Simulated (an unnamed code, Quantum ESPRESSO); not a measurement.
# Gate doping of 1T-SnO2, 1 layer, part 3 of 7

Aim: where the induced charge goes and how the bands change when 1T-SnO2, 1 layer is doped by a gate.

Quantum ESPRESSO 7.5; plane-wave DFT, LDA, GBRV ultrasoft pseudopotentials; geometry by the unnamed code with PAW datasets.

So far. Step 3 (Self-consistent run: neutral sheet, no gate): The run needed 20 iterations to bring the estimated error under 1e-07 Ry.

### 6. Band structure: neutral sheet, no gate

A bands run reads the converged density and follows the path given under K_POINTS.

g0.bands.in

```
&control
  prefix = 'g0.bands'
  outdir = './out'
  pseudo_dir = './pseudo'
  calculation = 'bands'
  tefield = .true.
  dipfield = .true.
/
&system
  ibrav = 0
  nat = 3
  ntyp = 2
  ecutwfc = 40
  ecutrho = 200
  occupations = 'smearing'
  smearing = 'fd'
  degauss = 0.004
  edir = 3
  emaxpos = 0.231812
  eopreg = 0.01
  eamp = 0.0
  nbnd = 19
/
&electrons
  conv_thr = 1e-07
  mixing_beta = 0.4
  electron_maxstep = 120
  mixing_mode = 'local-TF'
/
ATOMIC_SPECIES
  O   15.9990  o_lda_v1.2.uspp.F.UPF
  Sn  118.7100  sn_lda_v1.4.uspp.F.UPF
CELL_PARAMETERS angstrom
  3.22729149304349 0.00000000000000 0.00000000000000
  -1.61364574652175 2.79491641839308 -0.00000000000000
  0.00000000000000 -0.00000000000000 23.78885438200000
ATOMIC_POSITIONS crystal
  O   0.666666666667 0.333333333333 0.457476550717
  Sn  0.000000000000 -0.000000000000 0.499999996073
  O   0.333333333333 0.666666666667 0.542523453210
K_POINTS crystal_b
4
  0.0000000000 0.0000000000 0.0000000000 14
  0.5000000000 0.0000000000 0.0000000000 14
  0.3333333333 0.3333333333 0.0000000000 14
  0.0000000000 0.0000000000 0.0000000000 1
```

Launch:

```bash
> cp -r out/g0.save out/g0.bands.save
> cp out/g0.xml out/g0.bands.xml
> OMP_NUM_THREADS=1 mpirun -n 4 pw.x -nk 4 -in g0.bands.in > g0.bands.out
```

The log of the run:

```text
[banner, memory and clock lines left out]
Program PWSCF v.7.5 starts

          URL

     Presently no symmetry can be used with electric field

     Atomic positions and unit cell read from directory:
     ./out/g0.bands.save/

     G-vector sticks info

     bravais-lattice index     =            0
     lattice parameter (alat)  =       6.0987  a.u.
     unit-cell volume          =    1448.0286 (a.u.)^3
     number of atoms/cell      =            3
     number of atomic types    =            2
     number of electrons       =        26.00
     number of Kohn-Sham states=           19
     kinetic-energy cutoff     =      40.0000  Ry
     charge density cutoff     =     200.0000  Ry
     Exchange-correlation=  SLA  PZ   NOGX NOGC
                           (   1   1   0   0   0   0   0)

     celldm(1)=   6.098697  celldm(2)=   0.000000  celldm(3)=   0.000000
     celldm(4)=   0.000000  celldm(5)=   0.000000  celldm(6)=   0.000000

     crystal axes: (cart. coord. in units of alat)
               a(1) = (   1.000000   0.000000   0.000000 )
               a(2) = (  -0.500000   0.866025  -0.000000 )
               a(3) = (   0.000000  -0.000000   7.371151 )

     reciprocal axes: (cart. coord. in units 2 pi/alat)
               b(1) = (  1.000000  0.577350  0.000000 )
               b(2) = ( -0.000000  1.154701  0.000000 )
               b(3) = ( -0.000000  0.000000  0.135664 )

     PseudoPot. # 1 for O  read from file:
     ./pseudo/o_lda_v1.2.uspp.F.UPF
     Pseudo is Ultrasoft + core correction, Zval =  6.0
     Generated by new atomic code, or converted to UPF format
     Using radial grid of  737 points,  5 beta functions with:
                l(1) =   0
                l(2) =   0
                l(3) =   1
                l(4) =   1
                l(5) =   2
     Q(r) pseudized with  8 coefficients,  rinner =    0.900   0.900   0.900
                                                       0.900   0.900

     PseudoPot. # 2 for Sn read from file:
     ./pseudo/sn_lda_v1.4.uspp.F.UPF
     Pseudo is Ultrasoft + core correction, Zval = 14.0
     Generated by new atomic code, or converted to UPF format
     Using radial grid of  891 points,  6 beta functions with:
                l(1) =   0
                l(2) =   0
                l(3) =   1
                l(4) =   1
                l(5) =   2
                l(6) =   2
     Q(r) pseudized with  8 coefficients,  rinner =    1.350   1.350   1.350
                                                       1.350   1.350

     atomic species   valence    mass     pseudopotential
     O                 6.00    15.99900     O ( 1.00)
     Sn               14.00   118.71000     Sn( 1.00)

     No symmetry found

   Cartesian axes

     site n.     atom                  positions (alat units)
         1        O      tau(   1) = (   0.5000000   0.2886751   3.3721289  )
         2        Sn     tau(   2) = (   0.0000000   0.0000000   3.6855757  )
         3        O      tau(   3) = (  -0.0000000   0.5773503   3.9990225  )

     number of k points=    43  Fermi-Dirac smearing, width (Ry)=  0.0040
                       cart. coord. in units 2pi/alat
        k(    1) = (   0.0000000   0.0000000   0.0000000), wk =   0.0465116
        k(    2) = (   0.0357143   0.0206197   0.0000000), wk =   0.0465116
        k(    3) = (   0.0714286   0.0412393   0.0000000), wk =   0.0465116
        k(    4) = (   0.1071429   0.0618590   0.0000000), wk =   0.0465116
        k(    5) = (   0.1428571   0.0824786   0.0000000), wk =   0.0465116
        k(    6) = (   0.1785714   0.1030983   0.0000000), wk =   0.0465116
        k(    7) = (   0.2142857   0.1237179   0.0000000), wk =   0.0465116
        k(    8) = (   0.2500000   0.1443376   0.0000000), wk =   0.0465116
        k(    9) = (   0.2857143   0.1649572   0.0000000), wk =   0.0465116
        k(   10) = (   0.3214286   0.1855769   0.0000000), wk =   0.0465116
        k(   11) = (   0.3571429   0.2061965   0.0000000), wk =   0.0465116
        k(   12) = (   0.3928571   0.2268162   0.0000000), wk =   0.0465116
        k(   13) = (   0.4285714   0.2474358   0.0000000), wk =   0.0465116
        k(   14) = (   0.4642857   0.2680555   0.0000000), wk =   0.0465116
        k(   15) = (   0.5000000   0.2886751   0.0000000), wk =   0.0465116
        k(   16) = (   0.4880952   0.3092948   0.0000000), wk =   0.0465116
        k(   17) = (   0.4761905   0.3299144   0.0000000), wk =   0.0465116
        k(   18) = (   0.4642857   0.3505341   0.0000000), wk =   0.0465116
        k(   19) = (   0.4523810   0.3711537   0.0000000), wk =   0.0465116
        k(   20) = (   0.4404762   0.3917734   0.0000000), wk =   0.0465116
        k(   21) = (   0.4285714   0.4123930   0.0000000), wk =   0.0465116
        k(   22) = (   0.4166667   0.4330127   0.0000000), wk =   0.0465116
        k(   23) = (   0.4047619   0.4536324   0.0000000), wk =   0.0465116
        k(   24) = (   0.3928571   0.4742520   0.0000000), wk =   0.0465116
        k(   25) = (   0.3809524   0.4948717   0.0000000), wk =   0.0465116
        k(   26) = (   0.3690476   0.5154913   0.0000000), wk =   0.0465116
        k(   27) = (   0.3571429   0.5361110   0.0000000), wk =   0.0465116
        k(   28) = (   0.3452381   0.5567306   0.0000000), wk =   0.0465116
        k(   29) = (   0.3333333   0.5773503   0.0000000), wk =   0.0465116
        k(   30) = (   0.3095238   0.5361110   0.0000000), wk =   0.0465116
        k(   31) = (   0.2857143   0.4948717   0.0000000), wk =   0.0465116
        k(   32) = (   0.2619048   0.4536324   0.0000000), wk =   0.0465116
        k(   33) = (   0.2380952   0.4123930   0.0000000), wk =   0.0465116
        k(   34) = (   0.2142857   0.3711537   0.0000000), wk =   0.0465116
        k(   35) = (   0.1904762   0.3299144   0.0000000), wk =   0.0465116
        k(   36) = (   0.1666667   0.2886751   0.0000000), wk =   0.0465116
        k(   37) = (   0.1428571   0.2474358   0.0000000), wk =   0.0465116
        k(   38) = (   0.1190476   0.2061965   0.0000000), wk =   0.0465116
        k(   39) = (   0.0952381   0.1649572   0.0000000), wk =   0.0465116
        k(   40) = (   0.0714286   0.1237179   0.0000000), wk =   0.0465116
        k(   41) = (   0.0476190   0.0824786   0.0000000), wk =   0.0465116
        k(   42) = (   0.0238095   0.0412393   0.0000000), wk =   0.0465116
        k(   43) = (   0.0000000   0.0000000   0.0000000), wk =   0.0465116

     Dense  grid:    69269 G-vectors     FFT dimensions: (  27,  27, 216)

     Smooth grid:    49609 G-vectors     FFT dimensions: (  25,  25, 192)

     The potential is recalculated from file :
     ./out/g0.bands.save/charge-density

     negative rho (up, down):  2.961E-04 0.000E+00

[...]
k = 0.3571 0.2062 0.0000 (  6186 PWs)   bands (ev):

   -25.9671 -25.2732 -25.2261 -25.1420 -25.0497 -22.4276 -20.4659 -11.5458
    -9.5114  -8.4285  -7.0084  -6.1749  -5.8932  -0.7141   1.3547   3.7497
     4.8361   5.0136   5.2189

          k = 0.3929 0.2268 0.0000 (  6194 PWs)   bands (ev):

   -26.0191 -25.2765 -25.2261 -25.1199 -25.0309 -22.2978 -20.3968 -11.7687
    -9.6984  -8.5386  -6.9797  -6.1673  -5.8929  -0.6367   1.4031   4.0233
     5.1870   5.4863   5.6676

          k = 0.4286 0.2474 0.0000 (  6210 PWs)   bands (ev):

   -26.0573 -25.2802 -25.2268 -25.1027 -25.0161 -22.1920 -20.3513 -11.9341
    -9.8385  -8.6199  -6.9539  -6.1624  -5.8953  -0.6004   1.4476   4.2539
     5.4686   5.9683   6.1621

          k = 0.4643 0.2681 0.0000 (  6202 PWs)   bands (ev):

   -26.0807 -25.2827 -25.2274 -25.0920 -25.0067 -22.1224 -20.3263 -12.0357
    -9.9255  -8.6697  -6.9361  -6.1596  -5.8981  -0.5865   1.4786   4.4076
     5.6278   6.2923   6.5595

          k = 0.5000 0.2887 0.0000 (  6208 PWs)   bands (ev):

   -26.0886 -25.2837 -25.2276 -25.0883 -25.0035 -22.0980 -20.3185 -12.0700
    -9.9550  -8.6865  -6.9297  -6.1587  -5.8993  -0.5832   1.4896   4.4616
     5.6712   6.3945   6.8733

          k = 0.4881 0.3093 0.0000 (  6208 PWs)   bands (ev):

   -26.0862 -25.2828 -25.2314 -25.0885 -25.0057 -22.0890 -20.3214 -12.0713
    -9.9493  -8.6980  -6.9424  -6.1607  -5.8960  -0.5714   1.5115   4.4600
     5.6740   6.3873   6.8355

          k = 0.4762 0.3299 0.0000 (  6198 PWs)   bands (ev):

   -26.0792 -25.2803 -25.2427 -25.0891 -25.0121 -22.0622 -20.3302 -12.0752
    -9.9325  -8.7315  -6.9807  -6.1654  -5.8868  -0.5366   1.5763   4.4551
     5.6819   6.3602   6.7604

          k = 0.4643 0.3505 0.0000 (  6188 PWs)   bands (ev):

   -26.0676 -25.2760 -25.2616 -25.0901 -25.0218 -22.0186 -20.3449 -12.0817
    -9.9048  -8.7838  -7.0453  -6.1700  -5.8733  -0.4809   1.6815   4.4469
     5.6931   6.3006   6.6984

          k = 0.4524 0.3712 0.0000 (  6198 PWs)   bands (ev):

   -26.0517 -25.2880 -25.2702 -25.0914 -25.0334 -21.9597 -20.3658 -12.0911
    -9.8665  -8.8505  -7.1360  -6.1712  -5.8576  -0.4076   1.8233   4.4351
     5.7021   6.2080   6.6714

          k = 0.4405 0.3918 0.0000 (  6194 PWs)   bands (ev):

   -26.0316 -25.3216 -25.2629 -25.0932 -25.0461 -21.8872 -20.3930 -12.1034
    -9.8182  -8.9263  -7.2508  -6.1667  -5.8421  -0.3208   1.9970   4.4195
     5.6941   6.1097   6.6742

          k = 0.4286 0.4124 0.0000 (  6200 PWs)   bands (ev):

   -26.0077 -25.3611 -25.2540 -25.0953 -25.0591 -21.8032 -20.4268 -12.1187
    -9.7608  -9.0058  -7.3857  -6.1556  -5.8289  -0.2258   2.1974   4.4000
     5.6398   6.0510   6.6959

          k = 0.4167 0.4330 0.0000 (  6216 PWs)   bands (ev):

   -25.9803 -25.4054 -25.2438 -25.0979 -25.0719 -21.7098 -20.4676 -12.1366
    -9.6954  -9.0836  -7.5354  -6.1381  -5.8197  -0.1277   2.4188   4.3764
     5.5259   6.0559   6.7290

          k = 0.4048 0.4536 0.0000 (  6230 PWs)   bands (ev):

   -25.9498 -25.4528 -25.2324 -25.1007 -25.0845 -21.6092 -20.5156 -12.1568
    -9.6237  -9.1554  -7.6941  -6.1149  -5.8157  -0.0320   2.6557   4.3488
     5.3760   6.1077   6.7686

          k = 0.3929 0.4743 0.0000 (  6228 PWs)   bands (ev):

   -25.9168 -25.5019 -25.2199 -25.1040 -25.0968 -21.5033 -20.5712 -12.1784
    -9.5480  -9.2173  -7.8550  -6.0871  -5.8176   0.0562   2.9020   4.3176
     5.2116   6.1896   6.8103

          k = 0.3810 0.4949 0.0000 (  6224 PWs)   bands (ev):

   -25.8816 -25.5513 -25.2066 -25.1088 -25.1075 -21.3945 -20.6345 -12.2003
    -9.4719  -9.2666  -8.0108  -6.0558  -5.8257   0.1327   3.1511   4.2844
     5.0427   6.2942   6.8493

          k = 0.3690 0.5155 0.0000 (  6228 PWs)   bands (ev):

   -25.8449 -25.5999 -25.1926 -25.1204 -25.1113 -21.2845 -20.7058 -12.2209
    -9.4009  -9.3014  -8.1526  -6.0222  -5.8401   0.1943   3.3940   4.2531
     4.8739   6.4184   6.8803

          k = 0.3571 0.5361 0.0000 (  6232 PWs)   bands (ev):

   -25.8070 -25.6464 -25.1784 -25.1317 -25.1151 -21.1755 -20.7851 -12.2382
    -9.3435  -9.3207  -8.2689  -5.9873  -5.8605   0.2388   3.6136   4.2358
     4.7075   6.5595   6.8972

          k = 0.3452 0.5567 0.0000 (  6228 PWs)   bands (ev):

   -25.7687 -25.6902 -25.1646 -25.1424 -25.1185 -21.0692 -20.8724 -12.2501
    -9.3243  -9.3108  -8.3461  -5.9522  -5.8866   0.2653   3.7715   4.2660
     4.5442   6.7099   6.8988

          k = 0.3333 0.5774 0.0000 (  6210 PWs)   bands (ev):

   -25.7305 -25.7302 -25.1527 -25.1527 -25.1203 -20.9685 -20.9665 -12.2546
    -9.3128  -9.3119  -8.3728  -5.9184  -5.9173   0.2740   3.8225   4.3840
     4.3846   6.7998   6.9445

          k = 0.3095 0.5361 0.0000 (  6222 PWs)   bands (ev):

   -25.7978 -25.6556 -25.1711 -25.1465 -25.1079 -21.1792 -20.7847 -12.2329
    -9.4032  -9.2455  -8.2826  -5.9931  -5.8554   0.2420   3.7144   4.0744
     4.7549   6.6396   6.6748

          k = 0.2857 0.4949 0.0000 (  6230 PWs)   bands (ev):

   -25.8453 -25.5864 -25.1863 -25.1554 -25.0846 -21.4150 -20.6398 -12.1598
    -9.5245  -9.1294  -8.0803  -6.0805  -5.8069   0.1548   3.4965   3.7771
     5.1050   6.3235   6.4097

          k = 0.2619 0.4536 0.0000 (  6218 PWs)   bands (ev):

   -25.8709 -25.5258 -25.1977 -25.1666 -25.0650 -21.6672 -20.5427 -12.0272
    -9.6004  -8.9753  -7.8376  -6.1732  -5.7775   0.0237   3.2159   3.4964
     5.3691   5.9231   6.1269

          k = 0.2381 0.4124 0.0000 (  6192 PWs)   bands (ev):

   -25.8739 -25.4763 -25.2048 -25.1776 -25.0538 -21.9261 -20.4999 -11.8332
    -9.5985  -8.7954  -7.5886  -6.2635  -5.7700  -0.1464   2.8901   3.2442
     5.4816   5.5453   5.7139

          k = 0.2143 0.3712 0.0000 (  6176 PWs)   bands (ev):

   -25.8546 -25.4395 -25.2076 -25.1870 -25.0532 -22.1812 -20.5126 -11.5815
    -9.5077  -8.6020  -7.3527  -6.3438  -5.7839  -0.3586   2.5354   3.0407
     5.0215   5.1803   5.4000

          k = 0.1905 0.3299 0.0000 (  6172 PWs)   bands (ev):

   -25.8145 -25.4166 -25.2063 -25.1944 -25.0640 -22.4223 -20.5770 -11.2802
    -9.3284  -8.4066  -7.1435  -6.4068  -5.8158  -0.6210   2.1648   2.9087
     4.5613   4.6599   4.9243

          k = 0.1667 0.2887 0.0000 (  6166 PWs)   bands (ev):

   -25.7563 -25.4074 -25.2015 -25.2014 -25.0838 -22.6407 -20.6848 -10.9422
    -9.0691  -8.2179  -6.9716  -6.4469  -5.8591  -0.9397   1.7866   2.8620
     4.1286   4.1795   4.5300

          k = 0.1429 0.2474 0.0000 (  6150 PWs)   bands (ev):

   -25.6840 -25.4104 -25.2136 -25.1933 -25.1058 -22.8301 -20.8240 -10.5848
    -8.7442  -8.0387  -6.8442  -6.4628  -5.9062  -1.3122   1.4058   2.8866
     3.7503   3.7540   4.2219

          k = 0.1190 0.2062 0.0000 (  6170 PWs)   bands (ev):

   -25.6029 -25.4235 -25.2366 -25.1828 -25.1209 -22.9871 -20.9806 -10.2306
    -8.3728  -7.8630  -6.7631  -6.4586  -5.9519  -1.7251   1.0282   2.9159
     3.3898   3.4516   4.0385

          k = 0.0952 0.1650 0.0000 (  6162 PWs)   bands (ev):

   -25.5201 -25.4446 -25.2673 -25.1704 -25.1270 -23.1111 -21.1395  -9.9068
    -7.9784  -7.6772  -6.7218  -6.4446  -5.9975  -2.1556   0.6643   2.8493
     3.0906   3.2447   3.9094

          k = 0.0714 0.1237 0.0000 (  6148 PWs)   bands (ev):

   -25.4709 -25.4442 -25.2960 -25.1567 -25.1282 -23.2037 -21.2851  -9.6407
    -7.5901  -7.4695  -6.7037  -6.4348  -6.0528  -2.5722   0.3324   2.7091
     2.8577   3.0932   3.6816

          k = 0.0476 0.0825 0.0000 (  6147 PWs)   bands (ev):

   -25.4970 -25.3839 -25.3171 -25.1428 -25.1278 -23.2673 -21.4027  -9.4503
    -7.2489  -7.2460  -6.6808  -6.4434  -6.1324  -2.9330   0.0594   2.5796
     2.6917   2.9761   3.5190

          k = 0.0238 0.0412 0.0000 (  6171 PWs)   bands (ev):

   -25.5162 -25.3460 -25.3293 -25.1315 -25.1272 -23.3043 -21.4793  -9.3396
    -7.0465  -7.0228  -6.6046  -6.4760  -6.2469  -3.1854  -0.1229   2.4955
     2.5922   2.9016   3.4216

          k = 0.0000 0.0000 0.0000 (  6163 PWs)   bands (ev):

   -25.5233 -25.3333 -25.3333 -25.1269 -25.1269 -23.3164 -21.5060  -9.3037
    -6.9565  -6.9565  -6.5019  -6.5019  -6.3500  -3.2774  -0.1873   2.4667
     2.5591   2.8760   3.3891

     XML data file, pseudopotentials, collected wavefunctions

[key lines of the parts left out:]
Dipole field          0.0000 Ry au,
```

This step gave:

```
valence top, on the run's zero       : -5.770 eV
conduction bottom, on the run's zero : -3.277 eV
gap by band count                    : 2.493 eV
```

Band numbers count within the set of bands kept for display. Electronic bands along the path, in eV, zero at the highest filled level of the SCF mesh; v1 is the highest filled band, c1 the lowest empty one:

```tsv
point	v4	v3	v2	v1	c1	c2
Γ	-1.18	-0.73	-0.73	-0.58	2.50	5.59
halfway	-2.19	-1.27	-0.45	-0.15	4.44	6.92
M	-2.91	-1.16	-0.38	-0.13	5.19	7.26
halfway	-3.31	-1.76	-0.36	-0.05	5.65	8.19
K	-3.54	-2.60	-0.14	-0.14	6.05	9.60
halfway	-2.44	-1.20	-0.67	-0.08	4.83	7.56
Γ	-1.18	-0.73	-0.73	-0.58	2.50	5.59
```

The electronic bands as a text plot (rows in eV, shown from -6.5 to 5.6 only):

```
    5.3 |+              +++++++++++              +++            +
    4.8 |           ++++                            ++
    4.3 |        +++                                  ++
    3.8 |       +                                       +++
    3.3 |     ++                                           ++
    2.8 |  +++                                               +++
    2.3 |++                                                     +
    1.8 |
    1.3 |
    0.8 |
    0.3 |
   -0.2 |  ***************************************************
   -0.7 |**********                            ******************
   -1.2 |************************                  ******     ***
   -1.7 |  ******                ****          ****      *****
   -2.2 |     *******                **     ***     *******
   -2.7 |        **  ***********       *****     ***    *
   -3.2 |          **           ******      *****   ****
   -3.7 |*****       *****         *****************       ******
   -4.2 |     ***         *********                     ***
   -4.7 |        ***                                  **
   -5.2 |           *                               **
   -5.7 |            ***                         ***
   -6.2 |               *************************
         Γ                   M           K                      Γ
```

Along this path the valence top lies between K and Γ and the conduction bottom at Γ.

(Part 3 of 7 ends here.)

[Logs are printed without paths, hosts, clocks, repeated set-up lines and the standing remarks that a program may print on its own settings, such as how far it seeks lower states.]

[Hosts, paths, dates, database ids (printed as entryN), source tags and the programs' standing remarks are cut or masked in the printed files.]

[Maps of the electrostatic potential energy from the unnamed code leave out the sawtooth potential of an applied field or a dipole correction, so their vacuum need not be flat; planar profiles and work functions include it.]
